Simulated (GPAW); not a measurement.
# Core-hole calculation of the Te K edge in zinc-blende (ZnTe)₁₋ₓ(CdTe)ₓ at x = 1, part 2 of 2

What does the Te K edge look like in zinc-blende (ZnTe)₁₋ₓ(CdTe)ₓ at x = 1?

GPAW 26.7.0; X-ray absorption from dipole matrix elements to empty bands, plane-wave PAW LDA.

So far. Step 2 (The field without a hole): The mesh shows a gap of 0.51 eV. The excited electron is kept all the same, so that all members of the series, with or without a gap, are treated alike.

### 4. Spectrum with XCH, Te atom 2

The holes are 9.2 Å apart. In GPAW the data set carries the hole's charge, so charge=0 means a charged cell and charge=-1 a neutral one. The excited electron is kept in the cell, where it fills the lowest empty states and screens the hole. After the field has converged, empty bands are computed with the density fixed and the dipole matrix elements are summed.

The absorber has 4 Cd at 2.81 Å (tetrahedral).

Input file xas.py:

```python
import numpy as np
from ase import Atoms
from ase.parallel import parprint, paropen
from gpaw import GPAW, PW, FermiDirac, Mixer, MixerDif, setup_paths
from gpaw.test import gen
setup_paths.insert(0, '.')
gen('Te', name='fch1s', xcname='LDA', corehole=(1, 0, 1), write_xml=True)
from gpaw.mpi import world
world.barrier()

atoms = Atoms('CdTeCdTeCdTeCdTeCdTeCdTeCdTeCdTe',
    cell=[[0, 6.481, 6.481],
     [6.481, 0, 6.481],
     [6.481, 6.481, 0]],
    scaled_positions=[[0, 0, 0],
     [0.125, 0.125, 0.125],
     [0, 0, 0.5],
     [0.125, 0.125, 0.625],
     [0, 0.5, 0],
     [0.125, 0.625, 0.125],
     [0, 0.5, 0.5],
     [0.125, 0.625, 0.625],
     [0.5, 0, 0],
     [0.625, 0.125, 0.125],
     [0.5, 0, 0.5],
     [0.625, 0.125, 0.625],
     [0.5, 0.5, 0],
     [0.625, 0.625, 0.125],
     [0.5, 0.5, 0.5],
     [0.625, 0.625, 0.625]],
    pbc=True)
atoms.calc = calc = GPAW(legacy_gpaw=True, mode=PW(400, force_complex_dtype=True), xc='LDA', setups={1: 'fch1s'},
    kpts={'size': (3, 3, 3), 'gamma': True}, occupations=FermiDirac(0.04),
    charge=-1, mixer=Mixer(0.1, 5, 50), maxiter=150,
    convergence={'density': 0.0001, 'eigenstates': 1e-6}, txt='scf.txt')
energy = atoms.get_potential_energy() + calc.get_reference_energy()
ef = calc.get_fermi_level()
out = dict(energy=energy, fermi=ef, forces=atoms.get_forces().tolist())
parprint(f'all-electron energy {energy:.4f} eV, Fermi level {ef:.4f} eV')
ev = np.array([[calc.get_eigenvalues(k, s) for k in range(len(calc.get_ibz_k_points()))] for s in range(calc.get_number_of_spins())])
out['homo'], out['lumo'], out['counts'] = ev[ev < ef].max(), ev[ev > ef].min(), sorted(set((ev < ef).sum((0, 2)).tolist()))
out['filled'] = (ev[:, 0] < ef).sum(1).tolist()

from ase.units import Ha
from gpaw.xas import dipole_matrix_elements
nb = int(calc.get_number_of_electrons() / 2) + 277
top, nb = nb, nb + 8 + nb // 12
nscf = calc.fixed_density(kpts={'size': (3, 3, 3), 'gamma': True}, nbands=nb,
    convergence={'bands': top, 'eigenstates': 5e-3}, maxiter=60, txt='nscf.txt')
cell = atoms.cell.array
ops = [cell.T @ U.T @ np.linalg.inv(cell.T) for U in nscf.wfs.kd.symmetry.op_scc]
filled = [72]  # bands filled in the ground state, by spin
E = np.arange(-6, 30, 0.1)
fwhm = np.interp(E, [4, 25], [9.89, 9.89])
Y, X, zero, highest = 0, 0, 1e9, 1e9
for spin in range(nscf.get_number_of_spins()):
    wfs = nscf.wfs
    mine = wfs.bd.get_slice()  # this rank's bands
    A = dipole_matrix_elements(wfs.setups[1])
    eps = np.zeros((wfs.kd.nibzkpts, nb))
    d = np.zeros((3, A.shape[1], wfs.kd.nibzkpts, nb), complex)
    for kpt in wfs.kpt_u:
        if kpt.s == spin and 1 in kpt.P_ani:
            eps[kpt.k, mine] = kpt.eps_n * Ha
            d[:, :, kpt.k, mine] = (kpt.weight * wfs.nspins / 2) ** 0.5 * np.inner(A, kpt.P_ani[1])
    world.sum(eps)
    world.sum(d)
    T = np.einsum('amkn,bmkn->abkn', d, d.conj()).real
    T = sum(np.einsum('ai,ijkn,bj->abkn', R, T, R) for R in ops) / len(ops)
    empty = np.ones_like(eps, bool) & (np.arange(nb) >= filled[spin])
    zero, highest = min(zero, eps[empty].min()), min(highest, eps[:, top - 1].min())
    lines = [(eps, T, empty)] if spin == 0 else lines + [(eps, T, empty)]
for eps, T, empty in lines:
    f = np.einsum('aakn->akn', T).reshape(3, -1)
    x = eps.ravel() - zero
    w = np.interp(x, E, fwhm) / 2.35482
    g = np.exp(-0.5 * ((E[:, None] - x) / w) ** 2) / (w * (2 * np.pi) ** 0.5)
    Y = Y + (f * empty.ravel()) @ g.T
    X = X + (f * ~empty.ravel()) @ g.T
out.update(E=E.round(2).tolist(), xas=Y.tolist(), xes=X.tolist(), zero=zero, valid=highest - zero, nk=len(eps), nb=nb)
for i in range(0, len(E), 10):
    parprint(f'{E[i]:7.2f}', *(f'{v:10.3e}' for v in Y[:, i]))
import json
with paropen('out.json', 'w') as f:
    json.dump(out, f)
```

Started as:

```bash
> OMP_NUM_THREADS=1 mpirun -n 4 gpaw python xas.py
```

Numbers of over 12 decimals in the logs are rounded to 6 here.

The program printed:

```text
Input parameters:
  charge: -1
  convergence: {density: 0.0001,
                eigenstates: 1e-06}
  kpts: {gamma: True,
         size: (3, 3, 3)}
  maxiter: 150
  mixer: {backend: pulay,
          beta: 0.1,
          method: separate,
          nmaxold: 5,
          weight: 50}
  mode: {ecut: 400.0,
         force_complex_dtype: True,
         name: pw}
  occupations: {fixmagmom: False,
                name: fermi-dirac,
                width: 0.04}
  setups: {1: fch1s}

Initialize ...

[... PAW data sets ...]

Reference energy: -2661502.532643  # eV

Spin-paired calculation

[... convergence settings ...]
Symmetries present (total): 6
  [... symmetry matrices ...]

27 k-points: 3 x 3 x 3 Monkhorst-Pack grid
6 k-points in the irreducible part of the Brillouin zone
       k-points in crystal coordinates                weights
   0:     0.00000000    0.00000000    0.00000000          1/27
   1:     0.33333333    0.00000000   -0.33333333          6/27
   2:     0.33333333    0.00000000    0.00000000          6/27
   3:     0.33333333    0.33333333   -0.33333333          6/27
   4:     0.33333333    0.33333333    0.00000000          6/27
   5:     0.33333333    0.33333333    0.33333333          2/27

Wave functions: Plane wave expansion
  Cutoff energy: 400.000 eV
  Number of coefficients (min, max): 9841, 9925
  Pulay-stress correction: 0.000000 eV/Ang^3 (de/decut=0.000000)
  Using FFTW library
  Wavefunction extrapolation:
    Improved wavefunction reuse through dual PAW basis

Occupation numbers: Fermi-Dirac:
  width: 0.0400  # eV

Eigensolver
   Davidson(niter=2)

Densities:
  Coarse grid: 45*45*45 grid
  Fine grid: 90*90*90 grid
  Total Charge: 0.000000

Density mixing:
  Method: separate
  Backend: pulay
  Linear mixing parameter: 0.1
  old densities: 5
  Width of damping distribution: 1.1
  Damping of long wavelength oscillations: 50

[... Hamiltonian set-up ...]
Number of atoms: 16
Number of atomic orbitals: 104
Number of bands in calculation: 91
Number of valence electrons: 145
Bands to converge: occupied

... initialized

Initializing position-dependent things.

Density initialized from atomic densities
Creating initial wave functions:
  91 bands from LCAO basis set

                                Te

                      Te
                           Cd
                 Cd     Te

              Te              Te
                   CTe
         Cd              Cd

               Cd     Te
            Te
                 Cd

       Cd

Atomic positions and initial magnetic moments

Positions:
   0 Cd     0.000000    0.000000    0.000000    ( 0.0000,  0.0000,  0.0000)
   1 Te     1.620250    1.620250    1.620250    ( 0.0000,  0.0000,  0.0000)
   2 Cd     3.240500    3.240500    0.000000    ( 0.0000,  0.0000,  0.0000)
   3 Te     4.860750    4.860750    1.620250    ( 0.0000,  0.0000,  0.0000)
   4 Cd     3.240500    0.000000    3.240500    ( 0.0000,  0.0000,  0.0000)
   5 Te     4.860750    1.620250    4.860750    ( 0.0000,  0.0000,  0.0000)
   6 Cd     6.481000    3.240500    3.240500    ( 0.0000,  0.0000,  0.0000)
[...]
13 Te     4.860750    4.860750    8.101250    ( 0.0000,  0.0000,  0.0000)
  14 Cd     6.481000    6.481000    6.481000    ( 0.0000,  0.0000,  0.0000)
  15 Te     8.101250    8.101250    8.101250    ( 0.0000,  0.0000,  0.0000)

Unit cell:
           periodic     x           y           z      points  spacing
  1. axis:    yes    0.000000    6.481000    6.481000    45     0.1663
  2. axis:    yes    6.481000    0.000000    6.481000    45     0.1663
  3. axis:    yes    6.481000    6.481000    0.000000    45     0.1663

  Lengths:   9.165518   9.165518   9.165518
  Angles:   60.000000  60.000000  60.000000

Effective grid spacing dv^(1/3) = 0.1815

iter:   1   -62.093645
iter:   2   -60.424086   -1.83  -1.27
iter:   3   -58.241104   -1.25  -1.33
iter:   4   -58.234307   -3.15  -1.59
iter:   5   -58.132087   -2.73  -1.61
iter:   6   -58.099860   -2.94  -2.27
iter:   7   -58.091771c  -3.56  -2.40
iter:   8   -58.090178c  -4.87  -3.07
iter:   9   -58.089952c  -4.80  -3.21
iter:  10   -58.089906c  -5.87  -3.50
iter:  11   -58.089936c  -5.91  -3.60
iter:  12   -58.089896c  -6.13c -3.98
iter:  13   -58.089897c  -7.46c -4.16c

Converged after 13 iterations.

Dipole moment: (-36.979968, -36.979968, -36.979968) |e|*Ang

Energy contributions relative to reference atoms: (reference = -2661502.532643)

Kinetic:       +150.883363
Potential:     -141.992434
External:        +0.000000
XC:             -69.109356
Entropy (-ST):   -0.012992
Local:           +2.135026
SIC:             +0.000000
--------------------------
Free energy:    -58.096393
Extrapolated:   -58.089897

Showing only first 2 kpts
 Kpt  Band  Eigenvalues  Occupancy
  0    70      3.40509    2.00000
  0    71      3.40509    2.00000
  0    72      3.75272    2.00000
  0    73      4.88247    1.99085

  1    70      2.46426    2.00000
  1    71      3.05524    2.00000
  1    72      5.53339    0.00004
[...]
Fermi level: 5.09777

No gap
No difference between direct/indirect transitions

Forces in eV/Ang:
  0 Cd   -0.42565   -0.42565   -0.42565
  1 Te    0.00001    0.00001    0.00001
  2 Cd    0.42565    0.42565   -0.42565
  3 Te   -0.00000   -0.00000    0.05794
  4 Cd    0.42565   -0.42565    0.42565
  5 Te   -0.00000    0.05794   -0.00000
  6 Cd    0.02759   -0.02759   -0.02759
[...]
13 Te    0.00000    0.00000   -0.05794
 14 Cd    0.02759    0.02759    0.02759
 15 Te   -0.00000   -0.00000   -0.00000
Scalar-relativistic atomic LDA calculation for Te (Tellurium, Z=52)
Core hole in 1s state (1s occupation: 1.0)
750 radial gridpoints.
|------------------------------------------------|
|------------------------------------------------|
[... the atom generator's iteration count ...]

Energy contributions:
-------------------------
Kinetic:    +5831.321357
XC:          -153.513662
Potential: -11291.352197
-------------------------
Total:      -5613.544503

state      eigenvalue         ekin         rmax
-----------------------------------------------
1s^1.0 : -1185.210848  1493.397688        0.018
2s^2.0 :  -184.998891   318.100813        0.100
2p^6.0 :  -168.074627   302.795167        0.080
3s^2.0 :   -37.640471    92.789286        0.288
3p^6.0 :   -31.872313    86.742867        0.280
3d^10.0:   -22.685311    79.709545        0.231
4s^2.0 :    -6.878637    26.496093        0.685
4p^6.0 :    -5.026799    23.022209        0.715
4d^10.0:    -2.212504    16.857816        0.777
5s^2.0 :    -0.963070     4.683437        1.695
5p^4.0 :    -0.571806     3.187339        1.973
-----------------------------------------------
(units: Bohr and Hartree)

Generating PAW setup
Kinetic energy of the core from tauc = 5969.273166888248
Cutoffs:
rc(s)=2.230
rc(p)=2.260
rc(d)=2.340
rc(vbar)=2.160
rc(comp)=2.160
rc(nct)=2.340

Kinetic energy of the core states: 5809.205126
Charge: 1.0
Core electrons: 45.0
Valence electrons: 6.0
Pseudo-core charge: 1.309408
Shape function alpha=2.143
Pseudo-electron charge 8.249732
state    eigenvalue         norm
--------------------------------
5s(2) :    -0.963070     1.337789
*s    :     0.036930
5p(4) :    -0.571806     1.066187
*p    :     0.428194
*d    :     0.000000
--------------------------------

Diagonalizing with gridspacing h=0.050

state   all-electron     PAW
-------------------------------
5s:      -0.963070    -0.968339
5p:      -0.571806    -0.574561
*d:                   -0.150635
*f:                   -0.022715
-------------------------------
all-electron energy -2661560.6225 eV, Fermi level 5.0978 eV
[...]
27.00  1.252e-08  1.252e-08  1.252e-08
  28.00  1.251e-08  1.251e-08  1.251e-08
  29.00  1.236e-08  1.236e-08  1.236e-08
```

Wall time 4.8 min (4 MPI ranks of Arm Neoverse V2, shared host); peak memory 0.56 GiB; 19 min of CPU time.

The Te K spectrum, Te atom 2, excited-electron core hole (neutral cell) (energy from the bottom of the conduction band, which holds the excited electron; intensity scaled to a mean of 1 over the first 20 eV):

```tsv
E (eV)	intensity
-2.00	0.34
-1.25	0.42
-0.50	0.51
0.25	0.60
1.00	0.70
1.75	0.79
2.50	0.88
3.25	0.95
4.00	1.02
4.75	1.07
5.50	1.10
6.25	1.11
7.00	1.12
7.75	1.11
8.50	1.10
9.25	1.08
10.00	1.06
10.75	1.04
11.50	1.02
12.25	1.01
13.00	1.00
13.75	1.00
14.50	1.00
15.25	1.00
16.00	1.01
16.75	1.02
17.50	1.02
18.25	1.02
19.00	1.03
19.75	1.03
20.50	1.03
21.25	1.02
22.00	1.02
22.75	1.02
23.50	1.02
24.25	1.02
25.00	1.03
25.75	1.03
26.50	1.04
27.25	1.04
28.00	1.04
28.75	1.03
29.50	1.02
```

Main maxima below 24 eV (height): 6.8 eV (1.12). A K edge sees empty p states on the absorber.

The energy difference (zero at 31877 eV) isn't read as a photon energy: for so heavy an absorber the terms left out (the hole's spin, the functional's error) amount to tens of eV or more.

### 5. Results

```
absorber and edge             : Te K, atom 2 of the ground-state input (counted from 1)
surroundings                  : 4 Cd at 2.81 Å (tetrahedral)
highest intensity below 24 eV : 6.8 eV above the zero, height 1.12
```

**Reading.** The Te K edge of atom 2, with 4 Cd at 2.81 Å (tetrahedral), has its highest intensity of the first 24 eV at 6.8 eV above the zero, 1.1 times the mean level of the first 20 eV (Gaussian full width 9.89 eV). The script folds with a Gaussian, whereas the core hole's own line is a Lorentzian, so the onset is too steep and the first peak too high. Lifetime broadening is put in by hand, and intensities beyond about 20 eV depend on it and on the partial waves.

[Banner, clock and machine lines of the logs are left out without a mark of their own.]

[Logs are printed without paths, hosts, clocks, repeated set-up lines and the standing remarks that a program may print on its own settings, such as how far it seeks lower states.]

[Hosts, paths, dates, database ids (printed as entryN), source tags and the programs' standing remarks are cut or masked in the printed files.]

[Lists of maxima count a maximum above −3 eV only where it reaches 4 % of the highest in the window and stands out from its surroundings by 2 % of it (1.5 % where it reaches 55 %); shoulders and weaker maxima are passed over, and of the rest the first, up to two pre-edge ones and the few strongest are named.]
